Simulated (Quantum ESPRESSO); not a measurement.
# MgS (Niningerite): modes at Γ and the response to a field, part 3 of 4

Aim: the zone-centre modes of MgS (Niningerite).

Quantum ESPRESSO 7.5; DFT LDA, scalar-relativistic, plane waves, PseudoDojo norm-conserving pseudopotentials.

So far. Step 6 (Modes with the sum rule): The rule moves no optical mode by more than 0.1 cm⁻¹. Step 7 (Modes along a direction of q (1 0 0)): The field moves one mode, from 251 to 403 cm⁻¹; the others stay.

**9. Linear response at Γ, volume × 0.94**

It starts from a fresh copy of the ground state of step 8.

Contents of ph.in:

```
phonons
&INPUTPH
  prefix = 'x'
  outdir = './tmp'
  fildyn = 's.dyn'
  tr2_ph = 1.0d-18
  epsil  = .true.
/
0.000000000000 0.000000000000 0.000000000000
```

Started as:

```console
$ OMP_NUM_THREADS=1 mpirun -n 4 ph.x -nk 4 -in ph.in > ph.out
```

The log of the run:

```text
[banners, grids, parts of the stress and lines that vanish by symmetry left out]
[banner, memory and clock lines left out]
Program PHONON v.7.5

     ./tmp/x.save/

     IMPORTANT: XC functional enforced from input :
     Exchange-correlation= PW
                           (   1   4   0   0   0   0   0)
     Any further DFT definition will be discarded
     Please, verify this is what you really want

     G-vector sticks info

     Reading collected, re-writing distributed wavefunctions in ./tmp/

     Number and degeneracy of irreps per q-point
       N         xq(1)         xq(2)         xq(3)   N irreps
       1   0.000000000   0.000000000   0.000000000       2
        3   3

     Calculation of q =    0.0000000   0.0000000   0.0000000

     phonons

     bravais-lattice index     =            2
     lattice parameter (alat)  =       9.4996  a.u.
     unit-cell volume          =     214.3163 (a.u.)^3
     number of atoms/cell      =            2
     number of atomic types    =            2
     kinetic-energy cut-off    =      92.0000  Ry
     charge density cut-off    =     368.0000  Ry
     convergence threshold     =      1.0E-18
     beta                      =       0.7000
     number of iterations used =            4
     Exchange-correlation= PW
                           (   1   4   0   0   0   0   0)

     celldm(1)=    9.49960  celldm(2)=    0.00000  celldm(3)=    0.00000
     celldm(4)=    0.00000  celldm(5)=    0.00000  celldm(6)=    0.00000

     crystal axes: (cart. coord. in units of alat)
               a(1) = ( -0.5000  0.0000  0.5000 )
               a(2) = (  0.0000  0.5000  0.5000 )
               a(3) = ( -0.5000  0.5000  0.0000 )

     reciprocal axes: (cart. coord. in units 2 pi/alat)
               b(1) = ( -1.0000 -1.0000  1.0000 )
               b(2) = (  1.0000  1.0000  1.0000 )
               b(3) = ( -1.0000  1.0000 -1.0000 )

     Atoms inside the unit cell:

     Cartesian axes

     site n.  atom      mass           positions (alat units)
        1  Mg     24.3050   tau(    1) = (    0.00000    0.00000    0.00000  )
        2  S      32.0600   tau(    2) = (   -0.50000    0.50000    0.50000  )

     Computing dynamical matrix for
                    q = (   0.0000000   0.0000000   0.0000000 )

     49 Sym.Ops. (with q -> -q+G )

     G cutoff =  841.1981  (  25605 G-vectors)     FFT grid: ( 45, 45, 45)
     number of k points=    29
                       cart. coord. in units 2pi/alat
        k(    1) = (   0.0000000   0.0000000   0.0000000), wk =   0.0039062
        k(    2) = (  -0.1250000   0.1250000  -0.1250000), wk =   0.0312500
        k(    3) = (  -0.2500000   0.2500000  -0.2500000), wk =   0.0312500
        [... further k-points left out ...]

     PseudoPot. # 1 for Mg read from file:
     ./pseudo/Mg.upf
     Pseudo is Norm-conserving, Zval = 10.0
     Using radial grid of 1510 points,  4 beta functions with:
                l(1) =   0
                l(2) =   0
                l(3) =   1
                l(4) =   1

     PseudoPot. # 2 for S  read from file:
     ./pseudo/S.upf
     Pseudo is Norm-conserving + core correction, Zval =  6.0
     Using radial grid of 1132 points,  6 beta functions with:
                l(1) =   0
                l(2) =   0
                l(3) =   1
                l(4) =   1
                l(5) =   2
                l(6) =   2

     Mode symmetry, O_h (m-3m)  point group:

     Electric field:
     Dielectric constant
     Born effective charges as d Force / d E

     Atomic displacements:
     There are    2 irreducible representations

     Representation     1      3 modes -  To be done

     Representation     2      3 modes -  To be done

     Alpha used in Ewald sum =   2.8000

     Electric Fields Calculation

      iter #   1   av.it.:   6.5
      thresh= 1.000E-02 alpha_mix =  0.700 |ddv_scf|^2 =  8.696E-08

      iter #   2   av.it.:  12.3
      thresh= 2.949E-05 alpha_mix =  0.700 |ddv_scf|^2 =  1.036E-08

      iter #   3   av.it.:  12.2
      thresh= 1.018E-05 alpha_mix =  0.700 |ddv_scf|^2 =  3.197E-11

      iter #   4   av.it.:  12.5
      thresh= 5.654E-07 alpha_mix =  0.700 |ddv_scf|^2 =  2.062E-13

      iter #   5   av.it.:  12.3
      thresh= 4.540E-08 alpha_mix =  0.700 |ddv_scf|^2 =  5.379E-15

      iter #   6   av.it.:  12.5
      thresh= 7.334E-09 alpha_mix =  0.700 |ddv_scf|^2 =  7.744E-18

      iter #   7   av.it.:  13.2
      thresh= 2.783E-10 alpha_mix =  0.700 |ddv_scf|^2 =  1.009E-19

     End of electric fields calculation

          Dielectric constant in cartesian axis

          (       5.670538420       0.000000000       0.000000000 )
          (       0.000000000       5.670538420       0.000000000 )
          (       0.000000000      -0.000000000       5.670538420 )

          Effective charges (d Force / dE) in cartesian axis without acoustic sum rule applied (asr)

           atom    1  Mg    Mean Z*:        2.24199
      Ex  (        2.24199        0.00000        0.00000 )
      Ey  (        0.00000        2.24199       -0.00000 )
      Ez  (        0.00000       -0.00000        2.24199 )
           atom    2  S     Mean Z*:       -2.25568
      Ex  (       -2.25568        0.00000        0.00000 )
      Ey  (        0.00000       -2.25568        0.00000 )
      Ez  (        0.00000        0.00000       -2.25568 )

          Effective charges Sum: Mean:       -0.01369
             -0.01369        0.00000        0.00000
              0.00000       -0.01369       -0.00000
              0.00000       -0.00000       -0.01369

          Effective charges (d Force / dE) in cartesian axis with asr applied:
           atom    1  Mg    Mean Z*:        2.24883
      E*x (        2.24883        0.00000        0.00000 )
      E*y (        0.00000        2.24883       -0.00000 )
      E*z (       -0.00000       -0.00000        2.24883 )
           atom    2  S     Mean Z*:       -2.24883
      E*x (       -2.24883       -0.00000       -0.00000 )
      E*y (       -0.00000       -2.24883        0.00000 )
      E*z (        0.00000        0.00000       -2.24883 )

     Representation #   1 modes #   1   2   3

     Self-consistent Calculation

      iter #   1   av.it.:   6.8
      thresh= 1.000E-02 alpha_mix =  0.700 |ddv_scf|^2 =  1.176E-07

      iter #   2   av.it.:  12.7
      thresh= 3.430E-05 alpha_mix =  0.700 |ddv_scf|^2 =  1.213E-08

      iter #   3   av.it.:  12.6
      thresh= 1.101E-05 alpha_mix =  0.700 |ddv_scf|^2 =  1.370E-10

      iter #   4   av.it.:  12.4
      thresh= 1.170E-06 alpha_mix =  0.700 |ddv_scf|^2 =  2.475E-13

      iter #   5   av.it.:  12.9
      thresh= 4.975E-08 alpha_mix =  0.700 |ddv_scf|^2 =  6.173E-15

      iter #   6   av.it.:  13.0
      thresh= 7.857E-09 alpha_mix =  0.700 |ddv_scf|^2 =  1.297E-17

      iter #   7   av.it.:  13.3
      thresh= 3.601E-10 alpha_mix =  0.700 |ddv_scf|^2 =  1.872E-19

     End of self-consistent calculation

     Convergence has been achieved

     Representation #   2 modes #   4   5   6

     Self-consistent Calculation

      iter #   1   av.it.:   8.7
      thresh= 1.000E-02 alpha_mix =  0.700 |ddv_scf|^2 =  1.766E-06

      iter #   2   av.it.:  13.1
      thresh= 1.329E-04 alpha_mix =  0.700 |ddv_scf|^2 =  3.640E-08

      iter #   3   av.it.:  12.8
      thresh= 1.908E-05 alpha_mix =  0.700 |ddv_scf|^2 =  2.813E-09

      iter #   4   av.it.:  12.8
      thresh= 5.304E-06 alpha_mix =  0.700 |ddv_scf|^2 =  1.660E-11

      iter #   5   av.it.:  12.9
      thresh= 4.074E-07 alpha_mix =  0.700 |ddv_scf|^2 =  8.358E-14

      iter #   6   av.it.:  13.0
      thresh= 2.891E-08 alpha_mix =  0.700 |ddv_scf|^2 =  1.758E-16

      iter #   7   av.it.:  13.0
      thresh= 1.326E-09 alpha_mix =  0.700 |ddv_scf|^2 =  1.018E-17

      iter #   8   av.it.:  13.7
      thresh= 3.190E-10 alpha_mix =  0.700 |ddv_scf|^2 =  3.002E-21

     End of self-consistent calculation

     Convergence has been achieved

     Number of q in the star =    1
     List of q in the star:
          1   0.000000000   0.000000000   0.000000000

          Dielectric constant in cartesian axis

          (       5.670538420       0.000000000       0.000000000 )
          (       0.000000000       5.670538420       0.000000000 )
          (       0.000000000      -0.000000000       5.670538420 )

          Effective charges (d Force / dE) in cartesian axis without acoustic sum rule applied (asr)

           atom    1  Mg    Mean Z*:        2.24199
      Ex  (        2.24199        0.00000        0.00000 )
      Ey  (        0.00000        2.24199       -0.00000 )
      Ez  (        0.00000       -0.00000        2.24199 )
           atom    2  S     Mean Z*:       -2.25568
      Ex  (       -2.25568        0.00000        0.00000 )
      Ey  (        0.00000       -2.25568        0.00000 )
      Ez  (        0.00000        0.00000       -2.25568 )

          Effective charges Sum: Mean:       -0.01369
             -0.01369        0.00000        0.00000
              0.00000       -0.01369       -0.00000
              0.00000       -0.00000       -0.01369

          Effective charges (d Force / dE) in cartesian axis with asr applied:
           atom    1  Mg    Mean Z*:        2.24883
      E*x (        2.24883        0.00000        0.00000 )
      E*y (        0.00000        2.24883       -0.00000 )
      E*z (       -0.00000       -0.00000        2.24883 )
           atom    2  S     Mean Z*:       -2.24883
      E*x (       -2.24883       -0.00000       -0.00000 )
      E*y (       -0.00000       -2.24883        0.00000 )
      E*z (        0.00000        0.00000       -2.24883 )

     Diagonalizing the dynamical matrix

     q = (    0.000000000   0.000000000   0.000000000 )

 **************************************************************************
     freq (    1) =       0.068754 [THz] =       2.293393 [cm-1]
     freq (    2) =       0.068754 [THz] =       2.293393 [cm-1]
     freq (    3) =       0.068754 [THz] =       2.293393 [cm-1]
     freq (    4) =       8.829713 [THz] =     294.527515 [cm-1]
     freq (    5) =       8.829713 [THz] =     294.527515 [cm-1]
     freq (    6) =       8.829713 [THz] =     294.527515 [cm-1]
 **************************************************************************

     Mode symmetry, O_h (m-3m)  point group:

     freq (   1-   3) =          2.3  [cm-1]   --> T_1u G_15  G_4- I
     freq (   4-   6) =        294.5  [cm-1]   --> T_1u G_15  G_4- I
```

Wall time 5.3 min (4 MPI ranks of Arm Neoverse N1, shared host).

This step gave:

```
miss of the charge sum rule                                       : 0.01369 e
largest acoustic frequency at the zone centre before the sum rule : 2.29 cm⁻¹
highest optical zone-centre mode (no LO-TO term)                  : 294.5 cm⁻¹
lowest optical zone-centre mode                                   : 294.5 cm⁻¹
mean high-frequency dielectric constant                           : 5.670
largest Born charge in size (third of the trace)                  : 2.256 e
```

Born charge (rows field, columns displacement), before the sum rule (e), principal values of the symmetric part by kind of site:

```csv
atom,atoms with these values,low,middle,high,mean
Mg1,1,2.24,2.24,2.24,2.24
S2,1,-2.26,-2.26,-2.26,-2.26
```

In full for Mg1:

```
2.24 0.00 0.00
0.00 2.24 0.00
0.00 0.00 2.24
```

High-frequency dielectric tensor:

```
5.67 0.00 0.00
0.00 5.67 0.00
0.00 0.00 5.67
```

The highest optical mode without the LO-TO term lies at 294.5 cm⁻¹.

**10. Ground state, volume × 0.97**

Contents of scf.in:

```
&CONTROL
  calculation = 'scf'
  prefix      = 'x'
  outdir      = './tmp'
  pseudo_dir  = './pseudo'
  tprnfor     = .true.
  tstress     = .true.
/
&SYSTEM
  ibrav       = 2
  celldm(1)   = 9.59959815
  nat         = 2
  ntyp        = 2
  ecutwfc     = 92.0
  occupations = 'fixed'
  nbnd        = 10
/
&ELECTRONS
  conv_thr         = 1.0d-12
  mixing_beta      = 0.7
  electron_maxstep = 100
/
ATOMIC_SPECIES
 Mg     24.3050  Mg.upf
 S      32.0600  S.upf
ATOMIC_POSITIONS crystal
 Mg     0.000000000   0.000000000   0.000000000
 S      0.500000000   0.500000000   0.500000000
K_POINTS automatic
 8 8 8 0 0 0
```

Started as:

```console
$ OMP_NUM_THREADS=1 mpirun -n 4 pw.x -nk 4 -in scf.in > scf.out
```

The log of the run:

```text
[banners, grids, parts of the stress and lines that vanish by symmetry left out]
[banner, memory and clock lines left out]
Program PWSCF v.7.5

[...]
kinetic-energy cutoff     =      92.0000  Ry
     charge density cutoff     =     368.0000  Ry
     scf convergence threshold =      1.0E-12
[...]
Exchange-correlation= SLA  PW   NOGX NOGC
                           (   1   4   0   0   0   0   0)
[...]
48 Sym. Ops., with inversion, found
[...]
number of k points=    29
[...]
End of self-consistent calculation
[...]
highest occupied, lowest unoccupied level (ev):     7.0319    9.7415
!    total energy              =    -140.89826468 Ry
[...]
convergence has been achieved in  11 iterations
[...]
atom    1 type  1   force =    -0.00000000    0.00000000   -0.00000000
     atom    2 type  2   force =     0.00000000   -0.00000000    0.00000000
     Total force =     0.000000     Total SCF correction =     0.000000
[...]
total   stress  (Ry/bohr**3)                   (kbar)     P=       26.89
[...]
XML data file, charge density, pseudopotentials, collected wavefunctions
```

The job ended after 18 s (4 MPI ranks).

Read from the output:

```
volume per atom   : 16.39 Å³
pressure          : 2.689 GPa
gap on the k-mesh : 2.710 eV
```

**11. Linear response at Γ, volume × 0.97**

It starts from a fresh copy of the ground state of step 10.

ph.in is that of step 9.

Started as:

```console
$ OMP_NUM_THREADS=1 mpirun -n 4 ph.x -nk 4 -in ph.in > ph.out
```

The log of the run:

```text
[banners, grids, parts of the stress and lines that vanish by symmetry left out]
[banner, memory and clock lines left out]
Program PHONON v.7.5

[...]
Exchange-correlation= PW
                           (   1   4   0   0   0   0   0)
[...]
kinetic-energy cut-off    =      92.0000  Ry
     charge density cut-off    =     368.0000  Ry
     convergence threshold     =      1.0E-18
[...]
Exchange-correlation= PW
                           (   1   4   0   0   0   0   0)
[...]
q = (   0.0000000   0.0000000   0.0000000 )
     49 Sym.Ops. (with q -> -q+G )
     G cutoff =  859.0020  (  26469 G-vectors)     FFT grid: ( 45, 45, 45)
     number of k points=    29
[...]
Mode symmetry, O_h (m-3m)  point group:
[...]
Dielectric constant
[...]
End of electric fields calculation
          Dielectric constant in cartesian axis
          (       5.654832715      -0.000000000      -0.000000000 )
[...]
Ey  (        0.00000        2.27231        0.00000 )
      Ez  (       -0.00000        0.00000        2.27231 )
           atom    2  S     Mean Z*:       -2.28528
      Ex  (       -2.28528       -0.00000       -0.00000 )
      Ey  (       -0.00000       -2.28528        0.00000 )
      Ez  (       -0.00000        0.00000       -2.28528 )
          Effective charges Sum: Mean:       -0.01297
[...]
Effective charges (d Force / dE) in cartesian axis with asr applied:
           atom    1  Mg    Mean Z*:        2.27880
[...]
atom    2  S     Mean Z*:       -2.27880
[...]
q = (    0.000000000   0.000000000   0.000000000 )
[...]
freq (    1) =       0.073944 [THz] =       2.466495 [cm-1]
     freq (    2) =       0.073944 [THz] =       2.466495 [cm-1]
     freq (    3) =       0.073944 [THz] =       2.466495 [cm-1]
     freq (    4) =       8.173540 [THz] =     272.639955 [cm-1]
     freq (    5) =       8.173540 [THz] =     272.639955 [cm-1]
     freq (    6) =       8.173540 [THz] =     272.639955 [cm-1]
[...]
Mode symmetry, O_h (m-3m)  point group:
     freq (   1-   3) =          2.5  [cm-1]   --> T_1u G_15  G_4- I
     freq (   4-   6) =        272.6  [cm-1]   --> T_1u G_15  G_4- I
```

The job ended after 5.2 min (4 MPI ranks).

Numbers from this step:

| Item | Value |
| --- | --- |
| miss of the charge sum rule | 0.01297 e |
| largest acoustic frequency at the zone centre before the sum rule | 2.47 cm⁻¹ |
| highest optical zone-centre mode (no LO-TO term) | 272.6 cm⁻¹ |
| lowest optical zone-centre mode | 272.6 cm⁻¹ |
| mean high-frequency dielectric constant | 5.655 |
| largest Born charge in size (third of the trace) | 2.285 e |

Born charge (rows field, columns displacement), before the sum rule (e), principal values of the symmetric part by kind of site:

```csv
atom,atoms with these values,low,middle,high,mean
Mg1,1,2.27,2.27,2.27,2.27
S2,1,-2.29,-2.29,-2.29,-2.29
```

In full for S2:

```
-2.29  0.00  0.00
 0.00 -2.29  0.00
 0.00  0.00 -2.29
```

The highest optical mode without the LO-TO term lies at 272.6 cm⁻¹, -21.9 from the run before.

**12. Self-consistent run for the response, volume × 1.03**

scf.in, as its differences from that of step 10:

```diff
@@ -10,3 +10,3 @@
   ibrav       = 2
-  celldm(1)   = 9.59959815
+  celldm(1)   = 9.79358169
   nat         = 2
```

Started as:

```console
$ OMP_NUM_THREADS=1 mpirun -n 4 pw.x -nk 4 -in scf.in > scf.out
```

The log of the run:

```text
[banners, grids, parts of the stress and lines that vanish by symmetry left out]
[banner, memory and clock lines left out]
Program PWSCF v.7.5

[...]
kinetic-energy cutoff     =      92.0000  Ry
     charge density cutoff     =     368.0000  Ry
     scf convergence threshold =      1.0E-12
[...]
Exchange-correlation= SLA  PW   NOGX NOGC
                           (   1   4   0   0   0   0   0)
[...]
48 Sym. Ops., with inversion, found
[...]
number of k points=    29
[...]
End of self-consistent calculation
[...]
highest occupied, lowest unoccupied level (ev):     6.3077    8.8946
!    total energy              =    -140.89832930 Ry
[...]
convergence has been achieved in  11 iterations
[...]
atom    1 type  1   force =     0.00000000   -0.00000000    0.00000000
     atom    2 type  2   force =     0.00000000    0.00000000    0.00000000
     Total force =     0.000000     Total SCF correction =     0.000000
[...]
total   stress  (Ry/bohr**3)                   (kbar)     P=      -23.14
[...]
XML data file, charge density, pseudopotentials, collected wavefunctions
```

It took 17 s on 4 MPI ranks.

Numbers from this step:

```yaml
volume_per_atom: 17.40 Å³
pressure: -2.314 GPa
gap_on_the_k_mesh: 2.587 eV
```

**13. Zone-centre response, volume × 1.03**

It starts from a fresh copy of the ground state of step 12.

ph.in is that of step 11.

Started as:

```console
$ OMP_NUM_THREADS=1 mpirun -n 4 ph.x -nk 4 -in ph.in > ph.out
```

The log of the run:

```text
[banners, grids, parts of the stress and lines that vanish by symmetry left out]
[banner, memory and clock lines left out]
Program PHONON v.7.5

[...]
Exchange-correlation= PW
                           (   1   4   0   0   0   0   0)
[...]
kinetic-energy cut-off    =      92.0000  Ry
     charge density cut-off    =     368.0000  Ry
     convergence threshold     =      1.0E-18
[...]
Exchange-correlation= PW
                           (   1   4   0   0   0   0   0)
[...]
q = (   0.0000000   0.0000000   0.0000000 )
     49 Sym.Ops. (with q -> -q+G )
     G cutoff =  894.0693  (  27941 G-vectors)     FFT grid: ( 45, 45, 45)
     number of k points=    29
[...]
Mode symmetry, O_h (m-3m)  point group:
[...]
Dielectric constant
[...]
End of electric fields calculation
          Dielectric constant in cartesian axis
          (       5.647653045      -0.000000000      -0.000000000 )
[...]
Ey  (       -0.00000        2.33028        0.00000 )
      Ez  (        0.00000        0.00000        2.33028 )
           atom    2  S     Mean Z*:       -2.34219
      Ex  (       -2.34219        0.00000       -0.00000 )
      Ey  (        0.00000       -2.34219       -0.00000 )
      Ez  (       -0.00000        0.00000       -2.34219 )
          Effective charges Sum: Mean:       -0.01190
[...]
Effective charges (d Force / dE) in cartesian axis with asr applied:
           atom    1  Mg    Mean Z*:        2.33623
[...]
atom    2  S     Mean Z*:       -2.33623
[...]
q = (    0.000000000   0.000000000   0.000000000 )
[...]
freq (    1) =       0.086125 [THz] =       2.872837 [cm-1]
     freq (    2) =       0.086125 [THz] =       2.872837 [cm-1]
     freq (    3) =       0.086125 [THz] =       2.872837 [cm-1]
     freq (    4) =       6.919183 [THz] =     230.799104 [cm-1]
     freq (    5) =       6.919183 [THz] =     230.799104 [cm-1]
     freq (    6) =       6.919183 [THz] =     230.799104 [cm-1]
[...]
Mode symmetry, O_h (m-3m)  point group:
     freq (   1-   3) =          2.9  [cm-1]   --> T_1u G_15  G_4- I
     freq (   4-   6) =        230.8  [cm-1]   --> T_1u G_15  G_4- I
```

It took 5.2 min on 4 MPI ranks; 20 min of CPU time.

Numbers from this step:

* miss of the charge sum rule: 0.01191 e
* largest acoustic frequency at the zone centre before the sum rule: 2.87 cm⁻¹
* highest optical zone-centre mode (no LO-TO term): 230.8 cm⁻¹
* lowest optical zone-centre mode: 230.8 cm⁻¹
* mean high-frequency dielectric constant: 5.648
* largest Born charge in size (third of the trace): 2.342 e

Born charge (rows field, columns displacement), before the sum rule (e), principal values of the symmetric part by kind of site:

```csv
atom,atoms with these values,low,middle,high,mean
Mg1,1,2.33,2.33,2.33,2.33
S2,1,-2.34,-2.34,-2.34,-2.34
```

In full for S2:

```
-2.34  0.00  0.00
 0.00 -2.34  0.00
 0.00  0.00 -2.34
```

The highest optical mode without the LO-TO term lies at 230.8 cm⁻¹, -41.8 from the run before.

[end of part 3 of 4]

[Host names and launcher messages were left out of these logs when they were recorded.]

[Logs are printed without paths, hosts, clocks, repeated set-up lines and the standing remarks that a program may print on its own settings, such as how far it seeks lower states.]

[Hosts, paths, dates, database ids (printed as entryN), source tags and the programs' standing remarks are cut or masked in the printed files.]
